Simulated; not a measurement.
# The stack of 2H-WS2 under 2H-MoS2, shifted by two thirds of the diagonal under a gate, part 2 of 3

Wanted: Fermi level and gate voltage of the stack of 2H-WS2 under 2H-MoS2, shifted by two thirds of the diagonal as it is charged.

Plane-wave DFT, PBE-D3(BJ), built-in PAW.

So far. Step 2 (Relaxing the slab): The lattice constant a goes from 3.180 to 3.156 Å.

### Step 3. Gated layer, added electrons 0, start network

The slab is cut off from its images along the normal. A charged sheet stands for each gate, the layer takes the opposite charge, and a barrier ahead of the sheet keeps electrons from leaking to it. The uncharged case sets the zero; a dense mesh is needed because few carriers fill a small part of the zone.

The cell differs from the one that the last finished run ended in (c 50.438 → 48.880 Å).

File input.yaml:

```yaml
crystal:
  lattice:
    - [3.1558427388, 0.0, 0.0]
    - [-1.5779213694, 2.7330399821, 0.0]
    - [0.0, 0.0, 48.8801369487]
  atoms:
    - { symbol: S, position: [0.3333333333, 0.6666666667, 0.4060954252] }
    - { symbol: W, position: [0.0, 0.0, 0.4383532707] }
    - { symbol: S, position: [0.3333333333, 0.6666666667, 0.4705648437] }
    - { symbol: S, position: [0.0, 0.0, 0.5298797395] }
    - { symbol: Mo, position: [0.6666666667, 0.3333333333, 0.5618495172] }
    - { symbol: S, position: [0.0, 0.0, 0.5939045748] }
  periodic: [true, true, false]
  symmetry: { detect: true }
kpoints:
  mp_grid: { grid: [54, 54, 1] }
  band_path:
    path: [[0, 0, 0], [0.5, 0, 0], [0.33333333, 0.33333333, 0], [0, 0, 0]]
    npoints: 16
hamiltonian:
  xc: pbe
  dispersion: d3bj
scf:
  occupations: { method: fermi_dirac, width: 0.02585 }
  convergence: { dr2_threshold: 1.0e-10 }
output:
  forces: true
  eigenvalues: true
  dos: { projected: true, e_range: [-3, 3], de: 0.01 }
  write_potential: true
  write_density: true
  volumetric_format: npy
  elf: true
external_charges:
  - { charge: 0, barrier: 10, axis: 3, height: 33.53, sigma: 0.25 }
```

Command:

```sh
dft run input.yaml --threads 8 --pin off --max-ram 12288MiB --backend cpu --events-out ev --progress --plain --runs-dir out
```

Numbers of over 12 decimals in the logs are rounded to 6 here.

What it wrote:

```text
[...]
Crystal: 6 atoms, lattice volume = 421.593 Å³
Basis set: ecut = 420 eV, 8155 PW (Γ), exchange–correlation on 48×48×720 points (8 copies of the dense FFT grid, shifted against one another)
Bands: 32, of which v1, the nominal top of the filled ones, is band 26 counted from 1 (25 counted from 0)
Symmetry: 6 space group operations
[...]
k-points: 271 of 2916 (time reversal used)
[...]
SCF iter   1: F=—  HF=-18956.389536 eV  |F-HF|=—  |Δ(HF+E_count)|=         —  Δρ=2.87e-3  dr2=6.39e-2  ethr=1.77e-3  ⟨swp⟩=16.8  Hψ=75140  notcnv=0
[...]
SCF iter  14: F=-18956.401349 eV  HF=-18956.401349 eV  |F-HF|=2.29e-10  |Δ(HF+E_count)|=  1.16e-10  Δρ=6.14e-8  dr2=2.78e-11  ethr=1.00e-12  ⟨swp⟩=22.8  Hψ=81248  notcnv=0
SCF 1 converged in 14 iterations: F = -18956.401349 eV  dr2 = 2.78e-11
[...]
NSCF: frozen V_eff on 49 k-points
[...]
SCF converged after 14 iterations
Free energy (F): -18956.401349 eV
[...]
Internal energy: -18956.401349 eV  (E = F + TS)
E sigma→0 (E₀):  -18956.401349 eV
Fermi energy:    -4.711029 eV
[...]
--- Forces (eV/Å), atoms and charges each counted from 1 ---
  atom   1  S      0.00000000    -0.00000000    -0.00099311
  atom   2  W      0.00000000    -0.00000000     0.00003487
  atom   3  S     -0.00000000     0.00000000     0.00050760
  atom   4  S      0.00000000     0.00000000    -0.00032770
  atom   5  Mo     0.00000000     0.00000000     0.00006685
  atom   6  S      0.00000000     0.00000000     0.00049438
  external charge   1     0.00000000     0.00000000     0.00021811
  max |Σ_I F_I| component, the external charges' with the atoms': 9.83e-7 eV/Å
--- Band table (eV; the first three rows and the last of 271) ---
  k-point 0: bands = [... 22 lower, -7.3131, -7.2296, -6.1073, -5.3059, -3.0602, -3.0602, -2.8285, -2.8285, ... 2 higher]
  k-point 1: bands = [... 22 lower, -7.3087, -7.1539, -6.1077, -5.3135, -3.0671, -3.0511, -2.8391, -2.8319, ... 2 higher]
  k-point 2: bands = [... 22 lower, -7.2931, -7.0526, -6.1093, -5.3368, -3.0868, -3.0246, -2.8734, -2.8475, ... 2 higher]
  k-point 270: bands = [... 22 lower, -8.2172, -8.0327, -5.8643, -5.7517, -4.1072, -3.8152, -2.8665, -2.5144, ... 2 higher]
```

Elapsed: 80 s, on 8 threads of Arm Neoverse V2, shared host; peak memory 2.9 GiB.

Numbers from this step:

| Property | Result |
| --- | --- |
| gap on the k-mesh | 1.199 eV |
| gap along the path | 1.199 eV |
| smallest direct gap along the path | 1.645 eV |
| gap, the smaller of path and mesh | 1.199 eV |
| potential beyond the upper barrier and gate, less the barrier, from the Fermi level | 4.770 eV |

Running mean over a fixed 2.6 Å (it still follows the layers) of the planar mean; beyond a gate it holds the 10 eV model barrier. Table of electron's electrostatic potential energy less the Fermi level by z:

```csv
z (Å),electron's electrostatic potential energy less the Fermi level (eV)
4,4.65
5,4.65
6,4.65
7,4.65
8,4.65
9,4.65
10,4.65
11,4.65
12,4.65
13,4.65
14,4.65
15,4.65
16,4.65
17,4.60
18,3.55
19,-1.37
20,-7.51
21,-12.2
22,-12.2
23,-6.36
24,-1.51
25,-1.73
26,-7.10
27,-12.3
28,-12.2
29,-6.42
30,-0.625
31,4.01
32,4.83
33,7.71
34,11.6
35,14.6
36,14.8
37,14.8
38,14.8
39,14.8
40,14.8
41,14.8
42,14.8
43,14.8
44,14.8
45,14.8
```

The density of states has structure finer than the step of the table below, so its rows give means over 0.1 eV, whole bins alone (the curve runs from -3 to 1.6 eV). Peaks (eV: height): -2.97: 11.6, -2.52: 6.34, -1.98: 9.86, 1.18: 11.5, 1.38: 16.5, 1.59: 9.62.

Density of states against energy, zero at the Fermi level of the run, which the smearing sets inside the gap; means over each step:

```csv
energy (eV),density of states (states/eV a cell)
-2.9,6.27
-2.8,5.27
-2.7,4.91
-2.6,4.49
-2.5,5.16
-2.4,3.47
-2.3,2.31
-2.2,2.71
-2.1,4.69
-2.0,7.15
-1.9,6.33
-1.8,5.08
-1.7,4.39
-1.6,3.95
-1.5,3.54
-1.4,2.79
-1.3,1.52
-1.2,1.18
-1.1,0.658
-1.0,0.331
-0.9,0.298
-0.8,0.298
-0.7,0.306
-0.6,0.160
-0.5,0
-0.4,0
-0.3,0
-0.2,0
-0.1,0
0.0,0
0.1,0
0.2,0
0.3,0
0.4,0
0.5,0
0.6,0.167
0.7,1.58
0.8,2.55
0.9,3.88
1.0,4.74
1.1,6.51
1.2,6.16
1.3,3.23
1.4,9.17
1.5,7.53
```

Projected DOS per atom over height of the atomic layer and energy from the Fermi level. Layers: S W S S Mo S from below.

Ten even steps from '_' (0.00 states/eV) to '@' (3.28 states/eV), each cell a mean:
```
..**..::@@::
__--__..++::
__::__..@@::
__..__..==..
________..__
____________
____________
____________
____________
____________
____________
____________
____________
__..____..__
__::____--__
__--__..==..
..++....++..
..--..::==--
__..__..__::
::..::::..::
::..::::..--
--..--==::==
```
Columns: height of the atomic layer (Å) from 19.9 to 29.0 (not evenly spaced); rows upwards: energy from the Fermi level (eV) from -2.98 to 1.57.

The electronic bands at the labelled points (eV, zero at the Fermi level of the run, which the smearing sets inside the gap):

```csv
point,band 23,band 24,band 25,band 26,band 27,band 28,band 29,band 30
Γ,-2.60,-2.52,-1.40,-0.59,1.65,1.65,1.88,1.88
halfway,-2.86,-2.37,-1.97,-1.87,0.94,1.23,1.41,1.55
M,-2.28,-2.07,-2.01,-1.80,1.18,1.69,1.93,2.27
halfway,-3.27,-3.03,-1.50,-1.44,1.06,1.59,1.96,2.30
K,-3.51,-3.32,-1.15,-1.04,0.60,0.90,1.84,2.20
halfway,-2.47,-2.16,-1.96,-1.92,0.69,1.03,1.40,1.59
Γ,-2.60,-2.52,-1.40,-0.59,1.65,1.65,1.88,1.88
```

Valence density in the ca plane at fractional y = 0.000, with atoms of W and S within 0.2 Å of it. It is the smooth field of the valence electrons, not physical close to the nuclei.

Ten steps, logarithmic in the rise over the least value, from '0' (0.0 e/Å³) to '9' (5.0 e/Å³), each cell a mean:
```
00000000000000000012347999853221135666654346
00000000000000000123445788644322124566654445
00000000000000001234554455445432112344445544
00000000000000001245554444455543111223345654
00000000000000001234554444455543111233445554
00000000000000000134445666544432123455544445
00000000000000000122346899754321124666654445
00000000000000000012347999853211135654654346
```
Columns run along c (16.0 Å, from fractional 0.26 to 0.59 of the cell), rows up along a (3.2 Å). Atoms in or near the plane, at fractional coordinates: W at (0.44, 0.00), S at (0.53, 0.00).

ELF in the ca plane at fractional y = 0.000, with atoms of W and S within 0.2 Å of it. It is the smooth field of the valence electrons, not physical close to the nuclei.

Ten even steps from '0' (0.00) to '9' (0.94), each cell a mean:
```
00122265464221003997247523673389985200000000
12344336642454201698887412588899853100000000
46777532224777520156764222256665310000000000
67887743346788740001221233112210000000000000
57787642235788730023432132124432100000000000
24566423423665410478886312378887631000000000
01233257763332102898678522686699974100000000
00012373165211004995027523661189985200000000
```
Columns run along c (16.0 Å, from fractional 0.38 to 0.71 of the cell), rows up along a (3.2 Å). Atoms in or near the plane, at fractional coordinates: W at (0.44, 0.00), S at (0.53, 0.00), S at (0.59, 0.00).

Electrostatic potential energy in the ca plane at fractional y = 0.000, with atoms of W and S within 0.2 Å of it. With pseudopotentials it is smooth inside the atoms' cores, unlike the true potential.

Ten even steps from '0' (-50 eV) to '9' (0 eV), each cell a mean:
```
99999999999999999999973000168999997211278885
99999999999999999999986211478999998633688887
99999999999999999998888767788889999988887678
99999999999999999987778888887789999999875568
99999999999999999988788888887789999999876568
99999999999999999998887544688899999866787788
99999999999999999999984000278999998411378886
99999999999999999999972000068999997222168984
```
Columns run along c (16.0 Å, from fractional 0.26 to 0.59 of the cell; values clipped at the 3rd and 97th percentile), rows up along a (3.2 Å). Atoms in or near the plane, at fractional coordinates: W at (0.44, 0.00), S at (0.53, 0.00).

The gap, the smaller of path and mesh, is 1.199 eV.

### Step 4. Gated layer, added electrons 1×10¹³ per cm²

Changes to input.yaml since step 3:

```diff
@@ -14,2 +14,3 @@
   symmetry: { detect: true }
+total_charge: -0.008625
 kpoints:
@@ -28,3 +29,2 @@
   eigenvalues: true
-  dos: { projected: true, e_range: [-3, 3], de: 0.01 }
   write_potential: true
@@ -32,4 +32,4 @@
   volumetric_format: npy
-  elf: true
 external_charges:
   - { charge: 0, barrier: 10, axis: 3, height: 33.53, sigma: 0.25 }
+  - { charge: 0.008625, axis: 3, height: 35.03, sigma: 0.5 }
```

What it wrote:

```text
[...]
Crystal: 6 atoms, lattice volume = 421.593 Å³
Basis set: ecut = 420 eV, 8155 PW (Γ), exchange–correlation on 48×48×720 points (8 copies of the dense FFT grid, shifted against one another)
Bands: 33, of which v1, the nominal top of the filled ones, is band 26 counted from 1 (25 counted from 0)
Symmetry: 6 space group operations
[...]
k-points: 271 of 2916 (time reversal used)
[...]
SCF iter   1: F=—  HF=-18958.251464 eV  |F-HF|=—  |Δ(HF+E_count)|=         —  Δρ=3.56e-2  dr2=7.68e0  ethr=3.10e-3  ⟨swp⟩=20.4  Hψ=84158  notcnv=0
[...]
SCF iter  19: F=-18956.433861 eV  HF=-18956.433861 eV  |F-HF|=4.73e-11  |Δ(HF+E_count)|=  4.73e-11  Δρ=3.50e-8  dr2=1.34e-11  ethr=1.00e-12  ⟨swp⟩=9.3  Hψ=62413  notcnv=0
SCF 1 converged in 19 iterations: F = -18956.433861 eV  dr2 = 1.34e-11
[...]
SCF converged after 19 iterations
Free energy (F): -18956.433861 eV
[...]
Internal energy: -18956.433149 eV  (E = F + TS)
E sigma→0 (E₀):  -18956.433505 eV
Entropy (-TS):   -0.000712 eV (-0.119 meV/atom)
Fermi energy:    -3.662837 eV
[...]
--- Forces (eV/Å), atoms and charges each counted from 1 ---
  atom   1  S      0.00000000     0.00000000    -0.00199570
  atom   2  W      0.00000000     0.00000000     0.00030801
  atom   3  S      0.00000000     0.00000000     0.00167980
  atom   4  S      0.00000000     0.00000000     0.00321341
  atom   5  Mo     0.00000000    -0.00000000     0.00783606
  atom   6  S      0.00000000    -0.00000000    -0.01053367
  external charge   1     0.00000000     0.00000000     0.00027164
  external charge   2     0.00000000     0.00000000    -0.00078032
  max |Σ_I F_I| component, the external charges' with the atoms': 7.62e-7 eV/Å
--- Band table (eV; the first three rows and the last of 271) ---
  k-point 0: bands = [... 22 lower, -6.8561, -6.7924, -5.6637, -4.8544, -2.6175, -2.6175, -2.3855, -2.3855, ... 3 higher]
  k-point 1: bands = [... 22 lower, -6.8558, -6.7133, -5.6641, -4.8620, -2.6245, -2.6083, -2.3971, -2.3904, ... 3 higher]
  k-point 2: bands = [... 22 lower, -6.8406, -6.6116, -5.6656, -4.8852, -2.6448, -2.5814, -2.4332, -2.4075, ... 3 higher]
  k-point 270: bands = [... 22 lower, -7.7591, -7.5963, -5.4209, -5.2928, -3.6609, -3.3562, -2.4282, -2.0562, ... 3 higher]
```

The job ended after 1.9 min (8 threads; peak memory 2.9 GiB).

This step gave:

| Item | Value |
| --- | --- |
| energy at zero smearing | -18956.4335 eV |
| potential beyond the upper barrier and gate, less the barrier, from the Fermi level | 3.263 eV |

Electronic bands along the path, in eV, zero at the Fermi level:

```csv
point,band 23,band 24,band 25,band 26,band 27,band 28,band 29,band 30
Γ,-3.19,-3.13,-2.00,-1.19,1.05,1.05,1.28,1.28
halfway,-3.46,-2.98,-2.56,-2.47,0.33,0.62,0.80,0.96
M,-2.87,-2.67,-2.60,-2.41,0.58,1.09,1.34,1.68
halfway,-3.87,-3.65,-2.09,-2.04,0.45,1.00,1.35,1.69
K,-4.10,-3.93,-1.76,-1.63,0.00,0.31,1.23,1.61
halfway,-3.06,-2.77,-2.57,-2.51,0.08,0.43,0.79,0.99
Γ,-3.19,-3.13,-2.00,-1.19,1.05,1.05,1.28,1.28
```

Against the uncharged case this takes +1.51 V.

### Step 5. Gated layer, added electrons 2×10¹³ per cm²

Changes to input.yaml since step 4:

```diff
@@ -14,3 +14,3 @@
   symmetry: { detect: true }
-total_charge: -0.008625
+total_charge: -0.01725
 kpoints:
@@ -34,2 +34,2 @@
   - { charge: 0, barrier: 10, axis: 3, height: 33.53, sigma: 0.25 }
-  - { charge: 0.008625, axis: 3, height: 35.03, sigma: 0.5 }
+  - { charge: 0.01725, axis: 3, height: 35.03, sigma: 0.5 }
```

What it wrote:

```text
[...]
Crystal: 6 atoms, lattice volume = 421.593 Å³
Basis set: ecut = 420 eV, 8155 PW (Γ), exchange–correlation on 48×48×720 points (8 copies of the dense FFT grid, shifted against one another)
Bands: 33, of which v1, the nominal top of the filled ones, is band 26 counted from 1 (25 counted from 0)
Symmetry: 6 space group operations
[...]
k-points: 271 of 2916 (time reversal used)
[...]
--- Band table (eV; the first three rows and the last of 271) ---
  k-point 0: bands = [... 22 lower, -6.3988, -6.3580, -5.2227, -4.4051, -2.1794, -2.1794, -1.9476, -1.9476, ... 3 higher]
  k-point 1: bands = [... 22 lower, -6.4051, -6.2744, -5.2231, -4.4127, -2.1867, -2.1701, -1.9599, -1.9533, ... 3 higher]
  k-point 2: bands = [... 22 lower, -6.3908, -6.1728, -5.2245, -4.4358, -2.2075, -2.1428, -1.9972, -1.9713, ... 3 higher]
  k-point 270: bands = [... 22 lower, -7.3017, -7.1635, -4.9819, -4.8344, -3.2196, -2.8977, -1.9942, -1.5987, ... 3 higher]
[key lines of the parts left out:]
SCF converged after 16 iterations
Free energy (F): -18956.458665 eV
Fermi energy:    -3.198687 eV
```

The job ended after 93 s (8 threads; peak memory 2.9 GiB).

The electronic bands at the labelled points (eV, zero at the Fermi level):

```csv
point,band 23,band 24,band 25,band 26,band 27,band 28,band 29,band 30
Γ,-3.20,-3.16,-2.02,-1.21,1.02,1.02,1.25,1.25
halfway,-3.48,-3.01,-2.58,-2.48,0.31,0.59,0.78,0.96
M,-2.88,-2.70,-2.60,-2.44,0.55,1.06,1.33,1.67
halfway,-3.88,-3.68,-2.11,-2.05,0.43,0.99,1.33,1.67
K,-4.10,-3.96,-1.78,-1.64,-0.02,0.30,1.20,1.60
halfway,-3.07,-2.80,-2.59,-2.52,0.06,0.42,0.76,0.96
Γ,-3.20,-3.16,-2.02,-1.21,1.02,1.02,1.25,1.25
```

Against the uncharged case this takes +2.43 V.

### Step 6. Gated layer, added electrons 4×10¹³ per cm²

Changes to input.yaml since step 5:

```diff
@@ -14,3 +14,3 @@
   symmetry: { detect: true }
-total_charge: -0.01725
+total_charge: -0.0345
 kpoints:
@@ -34,2 +34,2 @@
   - { charge: 0, barrier: 10, axis: 3, height: 33.53, sigma: 0.25 }
-  - { charge: 0.01725, axis: 3, height: 35.03, sigma: 0.5 }
+  - { charge: 0.0345, axis: 3, height: 35.03, sigma: 0.5 }
```

What it wrote:

```text
[...]
Crystal: 6 atoms, lattice volume = 421.593 Å³
Basis set: ecut = 420 eV, 8155 PW (Γ), exchange–correlation on 48×48×720 points (8 copies of the dense FFT grid, shifted against one another)
Bands: 33, of which v1, the nominal top of the filled ones, is band 26 counted from 1 (25 counted from 0)
Symmetry: 6 space group operations
[...]
k-points: 271 of 2916 (time reversal used)
[...]
--- Band table (eV; the first three rows and the last of 271) ---
  k-point 0: bands = [... 22 lower, -5.4898, -5.4898, -4.3494, -3.5140, -1.3142, -1.3142, -1.0825, -1.0825, ... 3 higher]
  k-point 1: bands = [... 22 lower, -5.4996, -5.4002, -4.3497, -3.5216, -1.3219, -1.3047, -1.0957, -1.0888, ... 3 higher]
  k-point 2: bands = [... 22 lower, -5.5015, -5.3011, -4.3508, -3.5445, -1.3441, -1.2770, -1.1347, -1.1076, ... 3 higher]
  k-point 270: bands = [... 22 lower, -6.3938, -6.3061, -4.1141, -3.9244, -2.3482, -1.9874, -1.1361, -0.6905, ... 3 higher]
[key lines of the parts left out:]
SCF converged after 16 iterations
Free energy (F): -18956.486002 eV
Fermi energy:    -2.302852 eV
```

Elapsed: 89 s, on 8 threads; peak memory 2.9 GiB; 12 min of CPU time.

Against the uncharged case this takes +4.24 V.

### Step 7. Gated layer, added electrons 7×10¹³ per cm²

Changes to input.yaml since step 6:

```diff
@@ -14,3 +14,3 @@
   symmetry: { detect: true }
-total_charge: -0.0345
+total_charge: -0.060375
 kpoints:
@@ -34,2 +34,2 @@
   - { charge: 0, barrier: 10, axis: 3, height: 33.53, sigma: 0.25 }
-  - { charge: 0.0345, axis: 3, height: 35.03, sigma: 0.5 }
+  - { charge: 0.060375, axis: 3, height: 35.03, sigma: 0.5 }
```

What it wrote:

```text
[...]
Crystal: 6 atoms, lattice volume = 421.593 Å³
Basis set: ecut = 420 eV, 8155 PW (Γ), exchange–correlation on 48×48×720 points (8 copies of the dense FFT grid, shifted against one another)
Bands: 33, of which v1, the nominal top of the filled ones, is band 26 counted from 1 (25 counted from 0)
Symmetry: 6 space group operations
[...]
k-points: 271 of 2916 (time reversal used)
[...]
--- Band table (eV; the first three rows and the last of 271) ---
  k-point 0: bands = [... 22 lower, -4.1546, -4.1546, -3.0663, -2.2033, -0.0431, -0.0431, 0.1913, 0.1913, ... 3 higher]
  k-point 1: bands = [... 22 lower, -4.1644, -4.0999, -3.0664, -2.2108, -0.0518, -0.0337, 0.1764, 0.1850, ... 3 higher]
  k-point 2: bands = [... 22 lower, -4.1934, -4.0116, -3.0669, -2.2334, -0.0773, -0.0061, 0.1340, 0.1663, ... 3 higher]
  k-point 270: bands = [... 22 lower, -5.0607, -5.0410, -2.8370, -2.5886, -1.0678, -0.6513, 0.1256, 0.6429, ... 3 higher]
[key lines of the parts left out:]
SCF converged after 15 iterations
Free energy (F): -18956.472717 eV
Fermi energy:    -1.006807 eV
```

Elapsed: 89 s, on 8 threads; peak memory 2.9 GiB; 12 min of CPU time.

Electronic bands along the path, in eV, zero at the Fermi level:

```csv
point,band 23,band 24,band 25,band 26,band 27,band 28,band 29,band 30
Γ,-3.15,-3.15,-2.06,-1.20,0.96,0.96,1.20,1.20
halfway,-3.48,-3.06,-2.59,-2.46,0.24,0.54,0.76,1.01
M,-2.86,-2.73,-2.57,-2.48,0.51,1.01,1.39,1.69
halfway,-3.86,-3.73,-2.14,-2.02,0.39,1.04,1.28,1.61
K,-4.05,-4.03,-1.83,-1.58,-0.06,0.36,1.13,1.65
halfway,-3.06,-2.86,-2.64,-2.47,0.00,0.41,0.70,0.94
Γ,-3.15,-3.15,-2.06,-1.20,0.96,0.96,1.20,1.20
```

Against the uncharged case this takes +6.87 V.

### Step 8. Gated layer, added electrons 11×10¹³ per cm²

Changes to input.yaml since step 7:

```diff
@@ -14,3 +14,3 @@
   symmetry: { detect: true }
-total_charge: -0.060375
+total_charge: -0.094875
 kpoints:
@@ -34,2 +34,2 @@
   - { charge: 0, barrier: 10, axis: 3, height: 33.53, sigma: 0.25 }
-  - { charge: 0.060375, axis: 3, height: 35.03, sigma: 0.5 }
+  - { charge: 0.094875, axis: 3, height: 35.03, sigma: 0.5 }
```

What it wrote:

```text
[...]
Crystal: 6 atoms, lattice volume = 421.593 Å³
Basis set: ecut = 420 eV, 8155 PW (Γ), exchange–correlation on 48×48×720 points (8 copies of the dense FFT grid, shifted against one another)
Bands: 33, of which v1, the nominal top of the filled ones, is band 26 counted from 1 (25 counted from 0)
Symmetry: 6 space group operations
[...]
k-points: 271 of 2916 (time reversal used)
[...]
--- Band table (eV; the first three rows and the last of 271) ---
  k-point 0: bands = [... 22 lower, -2.4745, -2.4745, -1.4468, -0.5481, 1.2565, 1.5684, 1.5684, 1.8110, ... 3 higher]
  k-point 1: bands = [... 22 lower, -2.4843, -2.4400, -1.4465, -0.5553, 1.2561, 1.5635, 1.5776, 1.8021, ... 3 higher]
  k-point 2: bands = [... 22 lower, -2.5133, -2.3697, -1.4459, -0.5775, 1.2525, 1.5513, 1.6043, 1.7767, ... 3 higher]
  k-point 270: bands = [... 22 lower, -3.4309, -3.3828, -1.2157, -0.9082, 0.5544, 1.0294, 1.7264, 2.3209, ... 3 higher]
[key lines of the parts left out:]
SCF converged after 18 iterations
Free energy (F): -18956.358074 eV
Fermi energy:    0.611733 eV
```

The job ended after 95 s (8 threads; peak memory 2.9 GiB; 12 min of CPU time).

Against the uncharged case this takes +10.17 V.

(Continued in part 3 of 3.)

[Logs are printed without paths, hosts, clocks, repeated set-up lines and the standing remarks that a program may print on its own settings, such as how far it seeks lower states.]

[Hosts, paths, dates, database ids (printed as entryN), source tags and the programs' standing remarks are cut or masked in the printed files.]

[Maps of the electrostatic potential energy from the program leave out the sawtooth potential of an applied field or a dipole correction, so their vacuum need not be flat; planar profiles and work functions include it.]

[The density of states shown here was stored with 400 of the rows of the run's finer table, so its peaks can read low, often by over a quarter, or be missed, and its means over a window can be off by a tenth or more.]
